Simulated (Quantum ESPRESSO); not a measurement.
# The valence band of AuCu3 as photoemission sees it, part 3 of 11

Aim: the valence spectrum of AuCu3 from He I to hard X-rays, and which orbitals make each feature. Spin–orbit coupling is left out of the bands throughout.

Quantum ESPRESSO 7.5; DFT, LDA, plane waves, ultrasoft GBRV pseudopotentials, scalar-relativistic (the session's first sound run).

So far. Step 2 (The base run: self-consistent run): The run ends at a pressure of -9.32 GPa.

## (4) Projected DOS and spectra

projwfc.x splits the states by atom and shell, which the spectra need, since each shell has its own cross section.

The input, projwfc.in:

```
&projwfc
  prefix = 'pes'
  outdir = './tmp'
  filpdos = 'pes'
  ngauss = 0
  degauss = 0.00735
  DeltaE = 0.05
  Emin = -14.29
  Emax = 27.71
/
```

The run is started by

```bash
$ OMP_NUM_THREADS=1 mpirun -n 4 projwfc.x -nk 4 -in projwfc.in > projwfc.out
```

The log of the run:

```text
[banner, memory and clock lines left out]
Program PROJWFC v.7.5 starts

          URL

     ./tmp/pes.save/

     IMPORTANT: XC functional enforced from input :
     Exchange-correlation= PZ
                           (   1   1   0   0   0   0   0)
     Any further DFT definition will be discarded
     Please, verify this is what you really want

     G-vector sticks info

     Check: negative core charge=   -0.000010

     Gaussian broadening (read from input): ngauss,degauss=   0    0.007350

     Calling projwave ....

  Problem Sizes
  natomwfc =           48
  nbnd     =           46
  nkstot   =          120
  npwx     =         1523
  nkb      =           79

     Atomic states used for projection
     (read from pseudopotential files):

     state #   1: atom   1 (Au ), wfc  1 (l=2 m= 1)
     state #   2: atom   1 (Au ), wfc  1 (l=2 m= 2)
     state #   3: atom   1 (Au ), wfc  1 (l=2 m= 3)
     state #   4: atom   1 (Au ), wfc  1 (l=2 m= 4)
     state #   5: atom   1 (Au ), wfc  1 (l=2 m= 5)
     state #   6: atom   1 (Au ), wfc  2 (l=0 m= 1)
     state #   7: atom   1 (Au ), wfc  3 (l=1 m= 1)
     state #   8: atom   1 (Au ), wfc  3 (l=1 m= 2)
     state #   9: atom   1 (Au ), wfc  3 (l=1 m= 3)
     state #  10: atom   2 (Cu ), wfc  1 (l=0 m= 1)
     state #  11: atom   2 (Cu ), wfc  2 (l=1 m= 1)
     state #  12: atom   2 (Cu ), wfc  2 (l=1 m= 2)
     state #  13: atom   2 (Cu ), wfc  2 (l=1 m= 3)
     state #  14: atom   2 (Cu ), wfc  3 (l=2 m= 1)
     state #  15: atom   2 (Cu ), wfc  3 (l=2 m= 2)
     state #  16: atom   2 (Cu ), wfc  3 (l=2 m= 3)
     state #  17: atom   2 (Cu ), wfc  3 (l=2 m= 4)
     state #  18: atom   2 (Cu ), wfc  3 (l=2 m= 5)
     state #  19: atom   2 (Cu ), wfc  4 (l=0 m= 1)
     state #  20: atom   2 (Cu ), wfc  5 (l=1 m= 1)
     state #  21: atom   2 (Cu ), wfc  5 (l=1 m= 2)
     state #  22: atom   2 (Cu ), wfc  5 (l=1 m= 3)
     state #  23: atom   3 (Cu ), wfc  1 (l=0 m= 1)
     state #  24: atom   3 (Cu ), wfc  2 (l=1 m= 1)
     state #  25: atom   3 (Cu ), wfc  2 (l=1 m= 2)
[...]
state #  41: atom   4 (Cu ), wfc  3 (l=2 m= 2)
     state #  42: atom   4 (Cu ), wfc  3 (l=2 m= 3)
     state #  43: atom   4 (Cu ), wfc  3 (l=2 m= 4)
     state #  44: atom   4 (Cu ), wfc  3 (l=2 m= 5)
     state #  45: atom   4 (Cu ), wfc  4 (l=0 m= 1)
     state #  46: atom   4 (Cu ), wfc  5 (l=1 m= 1)
     state #  47: atom   4 (Cu ), wfc  5 (l=1 m= 2)
     state #  48: atom   4 (Cu ), wfc  5 (l=1 m= 3)

 k =   0.0000000000  0.0000000000  0.0000000000
==== e(   1) =   -95.88547 eV ====
     psi = 0.326*[#  10]+0.326*[#  23]+0.326*[#  36]+0.020*[#   6]
    |psi|^2 = 1.000
==== e(   2) =   -95.87664 eV ====
     psi = 0.332*[#  10]+0.332*[#  23]+0.332*[#  36]
    |psi|^2 = 1.000
==== e(   3) =   -95.87664 eV ====
     psi = 0.332*[#  10]+0.332*[#  23]+0.332*[#  36]
    |psi|^2 = 1.000
==== e(   4) =   -53.75122 eV ====
     psi = 0.129*[#  11]+0.129*[#  26]+0.129*[#  38]+0.102*[#  12]+0.102*[#  13]
          +0.102*[#  24]+0.102*[#  25]+0.102*[#  37]+0.102*[#  39]
    |psi|^2 = 1.000
==== e(   5) =   -53.75122 eV ====
     psi = 0.129*[#  11]+0.129*[#  26]+0.129*[#  38]+0.102*[#  12]+0.102*[#  13]
          +0.102*[#  24]+0.102*[#  25]+0.102*[#  37]+0.102*[#  39]
    |psi|^2 = 1.000
==== e(   6) =   -53.75122 eV ====
     psi = 0.129*[#  11]+0.129*[#  26]+0.129*[#  38]+0.102*[#  12]+0.102*[#  13]
          +0.102*[#  24]+0.102*[#  25]+0.102*[#  37]+0.102*[#  39]
    |psi|^2 = 1.000
==== e(   7) =   -53.72442 eV ====
     psi = 0.167*[#  12]+0.167*[#  13]+0.167*[#  24]+0.167*[#  25]+0.167*[#  37]
          +0.167*[#  39]
    |psi|^2 = 1.000
==== e(   8) =   -53.72442 eV ====
     psi = 0.167*[#  12]+0.167*[#  13]+0.167*[#  24]+0.167*[#  25]+0.167*[#  37]
          +0.167*[#  39]
    |psi|^2 = 1.000
==== e(   9) =   -53.72442 eV ====
     psi = 0.167*[#  12]+0.167*[#  13]+0.167*[#  24]+0.167*[#  25]+0.167*[#  37]
          +0.167*[#  39]
    |psi|^2 = 1.000
==== e(  10) =   -53.69930 eV ====
     psi = 0.204*[#  11]+0.204*[#  26]+0.204*[#  38]+0.065*[#  12]+0.065*[#  13]
          +0.065*[#  24]+0.065*[#  25]+0.065*[#  37]+0.065*[#  39]
    |psi|^2 = 1.000
==== e(  11) =   -53.69930 eV ====
     psi = 0.204*[#  11]+0.204*[#  26]+0.204*[#  38]+0.065*[#  12]+0.065*[#  13]
          +0.065*[#  24]+0.065*[#  25]+0.065*[#  37]+0.065*[#  39]
    |psi|^2 = 1.000
==== e(  12) =   -53.69930 eV ====
     psi = 0.204*[#  11]+0.204*[#  26]+0.204*[#  38]+0.065*[#  12]+0.065*[#  13]
          +0.065*[#  24]+0.065*[#  25]+0.065*[#  37]+0.065*[#  39]
    |psi|^2 = 1.000
==== e(  13) =     5.91605 eV ====
     psi = 0.421*[#   6]+0.187*[#  19]+0.187*[#  32]+0.187*[#  45]+0.006*[#  10]
          +0.006*[#  23]+0.006*[#  36]
    |psi|^2 = 1.000
==== e(  14) =     9.23120 eV ====
     psi = 0.342*[#   1]+0.342*[#   4]+0.067*[#  17]+0.053*[#  27]+0.053*[#  40]
          +0.026*[#  30]+0.026*[#  43]+0.024*[#  19]+0.024*[#  32]+0.024*[#  45]
          +0.012*[#  14]
    |psi|^2 = 0.995
==== e(  15) =     9.23120 eV ====
     psi = 0.342*[#   1]+0.342*[#   4]+0.067*[#  17]+0.053*[#  27]+0.053*[#  40]
          +0.026*[#  30]+0.026*[#  43]+0.024*[#  19]+0.024*[#  32]+0.024*[#  45]
          +0.012*[#  14]
    |psi|^2 = 0.995
==== e(  16) =    10.05957 eV ====
     psi = 0.217*[#   2]+0.217*[#   3]+0.217*[#   5]+0.072*[#  18]+0.072*[#  28]
          +0.072*[#  42]+0.021*[#  15]+0.021*[#  16]+0.021*[#  29]+0.021*[#  31]
          +0.021*[#  41]+0.021*[#  44]
    |psi|^2 = 0.993
[...]
psi = 0.217*[#   2]+0.217*[#   3]+0.217*[#   5]+0.072*[#  18]+0.072*[#  28]
          +0.072*[#  42]+0.021*[#  15]+0.021*[#  16]+0.021*[#  29]+0.021*[#  31]
          +0.021*[#  41]+0.021*[#  44]
[...]
psi = 0.217*[#   2]+0.217*[#   3]+0.217*[#   5]+0.072*[#  18]+0.072*[#  28]
          +0.072*[#  42]+0.021*[#  15]+0.021*[#  16]+0.021*[#  29]+0.021*[#  31]
          +0.021*[#  41]+0.021*[#  44]
[...]
psi = 0.281*[#  14]+0.211*[#  30]+0.211*[#  43]+0.070*[#  27]+0.070*[#  40]
          +0.059*[#   6]+0.024*[#  19]+0.024*[#  32]+0.024*[#  45]
[...]
+0.142*[#  44]+0.027*[#   2]+0.027*[#   3]+0.027*[#   5]+0.017*[#  18]
          +0.017*[#  28]+0.017*[#  42]
[...]
+0.142*[#  44]+0.027*[#   2]+0.027*[#   3]+0.027*[#   5]+0.017*[#  18]
          +0.017*[#  28]+0.017*[#  42]
[...]
+0.142*[#  44]+0.027*[#   2]+0.027*[#   3]+0.027*[#   5]+0.017*[#  18]
          +0.017*[#  28]+0.017*[#  42]
[...]
+0.081*[#  14]+0.058*[#   1]+0.058*[#   4]
[...]
+0.081*[#  14]+0.058*[#   1]+0.058*[#   4]
[...]
+0.162*[#  48]
[...]
+0.162*[#  48]
[...]
+0.162*[#  48]
[...]
+0.135*[#   9]+0.007*[#  21]+0.007*[#  22]+0.007*[#  33]+0.007*[#  34]
          +0.007*[#  46]+0.007*[#  48]
[...]
+0.135*[#   9]+0.007*[#  21]+0.007*[#  22]+0.007*[#  33]+0.007*[#  34]
          +0.007*[#  46]+0.007*[#  48]
[...]
+0.007*[#  46]+0.007*[#  48]
[...]
+0.003*[#  44]+0.001*[#  18]+0.001*[#  28]+0.001*[#  42]
[...]
k =   0.0000000000  0.0000000000  0.0714285714
[...]
+0.003*[#   8]+0.003*[#   9]
[...]
psi = 0.332*[#  10]+0.332*[#  23]+0.332*[#  36]
[...]
psi = 0.332*[#  10]+0.332*[#  23]+0.332*[#  36]
[...]
+0.102*[#  24]+0.102*[#  25]+0.102*[#  37]+0.102*[#  39]
[...]
+0.102*[#  24]+0.102*[#  25]+0.102*[#  37]+0.102*[#  39]
[...]
+0.102*[#  24]+0.102*[#  25]+0.102*[#  37]+0.102*[#  39]
[...]
+0.064*[#  24]+0.064*[#  25]+0.064*[#  37]+0.064*[#  39]
[...]
+0.065*[#  24]+0.065*[#  25]+0.065*[#  37]+0.065*[#  39]
[...]
+0.065*[#  24]+0.065*[#  25]+0.065*[#  37]+0.065*[#  39]
[...]
+0.003*[#  48]+0.002*[#  20]+0.002*[#  35]+0.002*[#  47]
[...]
+0.020*[#  41]+0.020*[#  44]
[...]
+0.080*[#  14]+0.058*[#   1]+0.058*[#   4]
[...]
+0.006*[#  14]+0.002*[#   1]+0.002*[#   4]
[...]
+0.078*[#   1]+0.078*[#   4]+0.037*[#  17]
[...]
+0.076*[#   1]+0.076*[#   4]+0.047*[#  17]
[...]
+0.003*[#  48]+0.001*[#   7]+0.001*[#   8]+0.001*[#   9]
[...]
+0.001*[#  34]+0.001*[#  46]+0.001*[#  48]
[...]
+0.001*[#  34]+0.001*[#  46]+0.001*[#  48]
[...]
+0.160*[#  48]+0.001*[#   1]+0.001*[#   4]
[...]
k =   0.0000000000  0.0000000000  0.1428571429
[...]
psi = 0.331*[#  10]+0.331*[#  23]+0.331*[#  36]
[...]
psi = 0.332*[#  10]+0.332*[#  23]+0.332*[#  36]
[...]
+0.078*[#  14]+0.059*[#   1]+0.059*[#   4]
[...]
+0.053*[#  14]+0.013*[#   1]+0.013*[#   4]
[...]
+0.074*[#   1]+0.074*[#   4]+0.029*[#  17]
[...]
+0.102*[#  17]+0.060*[#   1]+0.060*[#   4]
[...]
k =   0.0000000000  0.0000000000  0.2142857143
[...]
psi = 0.330*[#  10]+0.330*[#  23]+0.330*[#  36]
[...]
psi = 0.332*[#  10]+0.332*[#  23]+0.332*[#  36]
[...]
+0.072*[#  14]+0.061*[#   1]+0.061*[#   4]
[...]
k =   0.0000000000  0.0000000000  0.2857142857
[...]
psi = 0.332*[#  10]+0.332*[#  23]+0.332*[#  36]
[...]
k =   0.0000000000  0.0000000000  0.3571428571
[...]
psi = 0.333*[#  10]+0.333*[#  23]+0.333*[#  36]
[...]
k =   0.0000000000  0.0000000000  0.4285714286
[...]
psi = 0.333*[#  10]+0.333*[#  23]+0.333*[#  36]
[...]
k =   0.0000000000  0.0000000000 -0.5000000000
[...]
psi = 0.333*[#  10]+0.333*[#  23]+0.333*[#  36]
[...]
psi = 0.333*[#  11]+0.333*[#  26]+0.333*[#  38]
[...]
+0.070*[#  29]+0.070*[#  31]+0.070*[#  41]+0.070*[#  44]+
[... cut ...]
e(  10) =   -53.70783 eV ====
[...]
+0.001*[#  34]+0.001*[#  36]+0.001*[#  46]+0.001*[#  48]
[...]
+0.002*[#  28]+0.002*[#  42]
[...]
+0.002*[#   9]+0.001*[#   2]+0.001*[#   3]+0.001*[#   5]
[...]
+0.051*[#  43]+0.001*[#  14]
[...]
+0.002*[#   1]+0.002*[#   4]
[...]
+0.002*[#   3]+0.002*[#   5]
[...]
+0.002*[#   2]+0.002*[#   3]+0.002*[#   5]
[...]
+0.001*[#   1]+0.001*[#   4]
[...]
+0.028*[#  41]+0.028*[#  44]+0.027*[#  27]+0.027*[#  40]
[...]
+0.001*[#  20]+0.001*[#  35]+0.001*[#  47]
[...]
+0.014*[#  45]+0.014*[#  30]+0.014*[#  43]+0.007*[#  14]
[...]
+0.011*[#   3]+0.011*[#   5]
[...]
+0.004*[#  20]+0.004*[#  35]+0.004*[#  47]
[...]
+0.002*[#   7]+0.002*[#   8]+0.002*[#   9]
[...]
+0.004*[#  47]
[...]
+0.002*[#   7]+0.002*[#   8]+0.002*[#   9]
[...]
+0.002*[#  17]+0.002*[#  27]+0.002*[#  40]
[...]
+0.001*[#  19]+0.001*[#  32]+0.001*[#  45]
[...]
+0.002*[#  17]+0.001*[#  27]+0.001*[#  40]
[...]
+0.001*[#  14]
[...]
+0.003*[#   6]
[...]
k =   0.3571428571  0.4285714286 -0.5000000000
[...]
+0.002*[#   9]
[...]
+0.002*[#   9]
[...]
psi = 0.332*[#  10]+0.332*[#  23]+0.332*[#  36]
[...]
+0.002*[#  39]+0.002*[#  47]
[...]
+0.166*[#  39]+0.001*[#   7]+0.001*[#   8]+0.001*[#   9]
[...]
+0.166*[#  39]+0.001*[#   7]+0.001*[#   8]+0.001*[#   9]
[...]
psi = 0.163*[#  12]+0.163*[#  13]+0.163*[#  24]+0.163*[#  25]+0.163*[#  37]
[...]
+0.001*[#   8]+0.001*[#   9]
    |psi|^2 = 1.000
==== e(   8) =   -53.70969 eV ====
     psi = 0.160*[#  12]+0.160*[#  13]+0.160*[#  24]+0.160*[#  25]+0.160*[#  37]
          +0.160*[#  39]+0.014*[#  11]+0.014*[#  26]+0.014*[#  38]
    |psi|^2 = 1.000
==== e(   9) =   -53.70887 eV ====
     psi = 0.166*[#  12]+0.166*[#  13]+0.166*[#  24]+0.166*[#  25]+0.166*[#  37]
          +0.166*[#  39]
    |psi|^2 = 1.000
==== e(  10) =   -53.70729 eV ====
     psi = 0.166*[#  12]+0.166*[#  13]+0.166*[#  24]+0.166*[#  25]+0.166*[#  37]
          +0.166*[#  39]
    |psi|^2 = 1.000
==== e(  11) =   -53.70122 eV ====
     psi = 0.321*[#  11]+0.321*[#  26]+0.321*[#  38]+0.006*[#  12]+0.006*[#  13]
          +0.006*[#  24]+0.006*[#  25]+0.006*[#  37]+0.006*[#  39]
    |psi|^2 = 1.000
==== e(  12) =   -53.69904 eV ====
     psi = 0.331*[#  11]+0.331*[#  26]+0.331*[#  38]
    |psi|^2 = 1.000
==== e(  13) =     9.18833 eV ====
     psi = 0.206*[#   2]+0.206*[#   3]+0.206*[#   5]+0.061*[#  19]+0.061*[#  32]
          +0.061*[#  45]+0.023*[#  15]+0.023*[#  16]+0.023*[#  29]+0.023*[#  31]
          +0.023*[#  41]+0.023*[#  44]+0.012*[#  20]+0.012*[#  35]+0.012*[#  47]
          +0.004*[#   7]+0.004*[#   8]+0.004*[#   9]+0.004*[#  14]+0.003*[#  30]
          +0.003*[#  43]
    |psi|^2 = 0.998
==== e(  14) =     9.31525 eV ====
     psi = 0.200*[#   2]+0.200*[#   3]+0.200*[#   5]+0.056*[#  19]+0.056*[#  32]
          +0.056*[#  45]+0.027*[#  15]+0.027*[#  16]+0.027*[#  29]+0.027*[#  31]
          +0.027*[#  41]+0.027*[#  44]+0.007*[#   6]+0.006*[#   7]+0.006*[#   8]
          +0.006*[#   9]+0.004*[#  14]+0.003*[#  21]+0.003*[#  22]+0.003*[#  30]
          +0.003*[#  33]+0.003*[#  34]+0.003*[#  43]+0.003*[#  46]+0.003*[#  48]
          +0.002*[#  18]+0.002*[#  28]+0.002*[#  42]+0.001*[#  27]+0.001*[#  40]

    |psi|^2 = 0.998
==== e(  15) =     9.31837 eV ====
     psi = 0.210*[#   2]+0.210*[#   3]+0.210*[#   5]+0.054*[#  19]+0.054*[#  32]
          +0.054*[#  45]+0.027*[#  15]+0.027*[#  16]+0.027*[#
```

Run time: 2.8 s. Hardware: 4 MPI ranks of Intel Xeon at 2.60GHz (Ice Lake), shared host; 11 s of CPU time.

This step gave:

```
zero of energy                                 : Fermi level
share of occupied states in no projected shell : 0.0059 of the occupied states in the window
DOS at the Fermi level                         : 1.062 states/eV/cell
```

The DOS has structure finer than the step of the table below, so its rows give means over 1 eV, whole bins alone (the curve runs from -11.4 to 12.0 eV). Peaks (eV: height): total -5.4: 11.9, -4.3: 6.14, -3.0: 15.8, -1.7: 18.8; Cu 3d -5.4: 2.42, -4.3: 3.24, -3.0: 13.7, -1.7: 16.8; Au 5d -6.0: 3.55, -5.3: 8.13, -1.7: 1.69; Cu 4p 9.5: 1.04, 10.0: 1.12, 11.1: 1.35, 11.5: 1.19; Cu 4s -6.2: 0.672, 7.4: 0.738, 8.7: 0.619, 9.5: 0.612.

The DOS by E, zero at the Fermi level; means over each step; values in states/eV/cell:

| E (eV) | total | Cu 3d | Au 5d | Cu 4p | Cu 4s | Au 6p | Au 6s |
| --- | --- | --- | --- | --- | --- | --- | --- |
| -10 | 0.0335 | 7.6e-5 | 1.6e-5 | 0.00217 | 0.0162 | 0.00348 | 0.0115 |
| -9 | 0.286 | 0.00147 | 0.00230 | 0.0523 | 0.0993 | 0.0632 | 0.0675 |
| -8 | 0.552 | 0.0107 | 0.0281 | 0.162 | 0.137 | 0.113 | 0.101 |
| -7 | 1.04 | 0.0711 | 0.287 | 0.252 | 0.197 | 0.123 | 0.109 |
| -6 | 4.63 | 0.742 | 2.76 | 0.470 | 0.395 | 0.170 | 0.0777 |
| -5 | 5.35 | 1.03 | 3.53 | 0.482 | 0.0853 | 0.0961 | 0.113 |
| -4 | 3.98 | 2.43 | 0.790 | 0.360 | 0.145 | 0.129 | 0.0874 |
| -3 | 12.4 | 10.6 | 0.722 | 0.661 | 0.105 | 0.220 | 0.0120 |
| -2 | 13.3 | 11.9 | 0.982 | 0.219 | 0.0365 | 0.0594 | 0.00677 |
| -1 | 1.91 | 1.27 | 0.196 | 0.258 | 0.0751 | 0.0860 | 0.0177 |
| 0 | 1.11 | 0.405 | 0.115 | 0.393 | 0.0833 | 0.0766 | 0.0343 |
| 1 | 1.08 | 0.266 | 0.104 | 0.497 | 0.0976 | 0.0753 | 0.0353 |
| 2 | 0.927 | 0.172 | 0.0694 | 0.496 | 0.0872 | 0.0731 | 0.0280 |
| 3 | 0.847 | 0.134 | 0.0489 | 0.435 | 0.0870 | 0.0704 | 0.0678 |
| 4 | 1.04 | 0.136 | 0.0544 | 0.387 | 0.268 | 0.0815 | 0.108 |
| 5 | 1.12 | 0.109 | 0.0544 | 0.425 | 0.367 | 0.0811 | 0.0708 |
| 6 | 1.05 | 0.0816 | 0.0388 | 0.451 | 0.315 | 0.0849 | 0.0669 |
| 7 | 1.31 | 0.0847 | 0.0316 | 0.478 | 0.473 | 0.106 | 0.109 |
| 8 | 1.43 | 0.0776 | 0.0281 | 0.558 | 0.492 | 0.132 | 0.0930 |
| 9 | 1.60 | 0.0690 | 0.0255 | 0.703 | 0.463 | 0.149 | 0.115 |
| 10 | 1.48 | 0.0549 | 0.0201 | 0.763 | 0.313 | 0.163 | 0.0749 |
| 11 | 1.81 | 0.0496 | 0.0248 | 1.09 | 0.258 | 0.152 | 0.122 |

This run's widths, added to any smearing of the DOS itself: Gaussian 0.15 eV, Lorentzian 0.05 eV plus 0.03 an eV of depth. Table of intensity by binding energy, zero at the Fermi level; values in % of the maximum within 13 eV:

| binding energy (eV) | 21.2 eV | 150 eV | 1486.7 eV | 9251.7 eV |
| --- | --- | --- | --- | --- |
| -1.0 | 0.371 | 0.362 | 0.399 | 0.208 |
| -0.5 | 0.525 | 0.527 | 0.564 | 0.286 |
| 0.0 | 2.87 | 2.34 | 2.95 | 1.97 |
| 0.5 | 5.80 | 5.90 | 6.02 | 3.20 |
| 1.0 | 8.36 | 9.15 | 8.93 | 4.18 |
| 1.5 | 41.4 | 49.7 | 45.6 | 17.6 |
| 2.0 | 60.2 | 84.0 | 67.5 | 19.0 |
| 2.5 | 53.1 | 74.8 | 59.3 | 16.2 |
| 3.0 | 59.3 | 84.6 | 66.1 | 17.5 |
| 3.5 | 41.7 | 53.1 | 45.6 | 15.9 |
| 4.0 | 17.1 | 10.5 | 17.8 | 13.3 |
| 4.5 | 31.6 | 13.3 | 32.5 | 28.1 |
| 5.0 | 49.2 | 7.98 | 49.1 | 49.1 |
| 5.5 | 83.6 | 13.8 | 83.8 | 83.5 |
| 6.0 | 51.6 | 7.81 | 51.8 | 52.9 |
| 6.5 | 26.3 | 3.84 | 26.5 | 28.2 |
| 7.0 | 6.50 | 1.15 | 6.57 | 7.81 |
| 7.5 | 3.47 | 0.665 | 3.53 | 4.86 |
| 8.0 | 2.05 | 0.417 | 2.09 | 3.21 |
| 8.5 | 1.32 | 0.288 | 1.37 | 2.32 |
| 9.0 | 0.884 | 0.215 | 0.980 | 1.76 |
| 9.5 | 0.560 | 0.163 | 0.674 | 1.18 |
| 10.0 | 0.342 | 0.118 | 0.375 | 0.472 |
| 10.5 | 0.259 | 0.0966 | 0.271 | 0.284 |
| 11.0 | 0.211 | 0.0824 | 0.219 | 0.215 |

Maxima picked by a test of local sharpness, so broad peaks and shoulders can be missing; peaks within 0.45 eV of a curve's cut are left out. Valence peaks, by row:

| photon energy (eV) | binding energy (eV) | height (% of the maximum within 13 eV) | main shell | its share (%) |
| --- | --- | --- | --- | --- |
| 21.2 | 6.051 | 52.05 | Au 5d | 91.4 |
| 21.2 | 5.351 | 100 | Au 5d | 92.5 |
| 21.2 | 4.401 | 32.79 | Au 5d | 71.38 |
| 21.2 | 3.051 | 60.24 | Cu 3d | 75.27 |
| 21.2 | 1.751 | 76.08 | Cu 3d | 69.78 |
| 150 | 5.401 | 15.72 | Cu 3d | 75.52 |
| 150 | 4.351 | 17.25 | Cu 3d | 94.02 |
| 150 | 3.001 | 85.36 | Cu 3d | 99.3 |
| 150 | 2.251 | 85.24 | Cu 3d | 99.38 |
| 150 | 1.751 | 100 | Cu 3d | 99.05 |
| 1487 | 6.051 | 52.32 | Au 5d | 90.06 |
| 1487 | 5.351 | 100 | Au 5d | 91.63 |
| 1487 | 4.401 | 34.07 | Au 5d | 68.06 |
| 1487 | 3.051 | 67.03 | Cu 3d | 79.14 |
| 1487 | 2.201 | 65.39 | Cu 3d | 80.91 |
| 1487 | 1.751 | 84.73 | Cu 3d | 73.3 |
| 9252 | 6.051 | 53.67 | Au 5d | 92.86 |
| 9252 | 5.351 | 100 | Au 5d | 96.91 |
| 9252 | 4.451 | 28.34 | Au 5d | 88.52 |
| 9252 | 3.101 | 18.44 | Au 5d | 76.83 |
| 9252 | 2.601 | 16.89 | Au 5d | 81.17 |
| 9252 | 1.701 | 27.84 | Au 5d | 86.77 |

(Continued in part 4 of 11.)

[Logs are printed without paths, hosts, clocks, repeated set-up lines and the standing remarks that a program may print on its own settings, such as how far it seeks lower states.]

[Hosts, paths, dates, database ids (printed as entryN), source tags and the programs' standing remarks are cut or masked in the printed files.]

[Maps of the electrostatic potential energy from the unnamed code leave out the sawtooth potential of an applied field or a dipole correction, so their vacuum need not be flat; work functions include it.]

[Peak lists hold at most the 14 tallest peaks of each spectrum; further lines can be left out.]
